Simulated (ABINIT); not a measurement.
# Calculated records

```cif
data_li3ta
_symmetry_space_group_name_H-M 'Fm-3m'
_symmetry_Int_Tables_number 225
_cell_length_a 6.3123
_cell_length_b 6.3123
_cell_length_c 6.3123
_cell_angle_alpha 90.000
_cell_angle_beta 90.000
_cell_angle_gamma 90.000
_cell_volume 251.51
loop_
_atom_site_label
_atom_site_type_symbol
_atom_site_symmetry_multiplicity
_atom_site_Wyckoff_symbol
_atom_site_fract_x
_atom_site_fract_y
_atom_site_fract_z
_atom_site_occupancy
Ta1 Ta 4 a 0.00000 0.00000 0.00000 1
Li1 Li 4 b 0.00000 0.50000 0.00000 1
Li2 Li 8 c 0.75000 0.25000 0.75000 1
_calc_subject 'Li3Ta (Fm-3m): zone-centre phonons'
_calc_method 'DFT PBE, scalar-relativistic, plane waves, PseudoDojo norm-conserving pseudopotentials'
_calc_program 'ABINIT 10.8.3'
_calc_settings_of_one_run 'cutoff 33 Ha, 8×8×8 k-mesh, nonlocal form spherical harmonics, methfessel-paxton occupations, smearing width 0.01 Ha, q point (0, 0, 0), tolvrs 1.00e-10'
_calc_notes 'The structure was built from a prototype and need not be the compound’s stable phase. These are harmonic frequencies at zero temperature: anharmonic shifts and linewidths and thermal expansion are left out. Spin-orbit coupling is left out, which can matter for the heavy elements here. In a metal the frequencies hang on the k mesh and the smearing, most of all near Kohn anomalies.'
_calc_space_group_after_relaxation 'Fm-3m'
_calc_volume_per_atom '15.7 Å³'
_calc_highest_optical_zone_centre_mode_no_lo_to_term '440.1 cm⁻¹'
_calc_lowest_optical_zone_centre_mode '294.0 cm⁻¹'
_calc_imaginary_optical_modes_at_the_zone_centre_no_q_mesh_in_this_session 'none'
```

Wall times in the study that this comes from, which may hold more runs than are used here (ABINIT, PBE, Li3Ta, 4 atoms), on shared hosts:

| run | k-mesh | cutoff | hardware | runs | wall time |
| --- | --- | --- | --- | --- | --- |
| single point | 6×6×6 | 33 Ha | 4 MPI ranks of Arm Neoverse N1 | 1 | 21 s |
| relax cell and atoms | 4×4×4 | 33 Ha | 4 MPI ranks of Arm Neoverse N1 | 2 | 18 to 86 s each |
| relax cell and atoms | 8×8×8 | 41 Ha | 4 MPI ranks of Arm Neoverse N1 | 1 | 3.1 min |
| single point | 8×8×8 | 33 Ha | 4 MPI ranks of Arm Neoverse N1 | 1 | 48 s |
| zone-centre linear response | 8×8×8 | 33 Ha | 4 MPI ranks of Arm Neoverse N1 | 1 | 6.8 min |
| zone-centre analysis | 8×8×8 | 33 Ha | 1 thread of Arm Neoverse N1 | 2 | 0.54 s each |

Each time is that of one step. Some steps read the files of earlier runs, which need not all be listed here.

[Host names and launcher messages were left out of these logs when they were recorded.]

[Logs are printed without paths, hosts, clocks, repeated set-up lines and the standing remarks that a program may print on its own settings, such as how far it seeks lower states.]

[Hosts, paths, dates, database ids (printed as entryN), source tags and the programs' standing remarks are cut or masked in the printed files.]
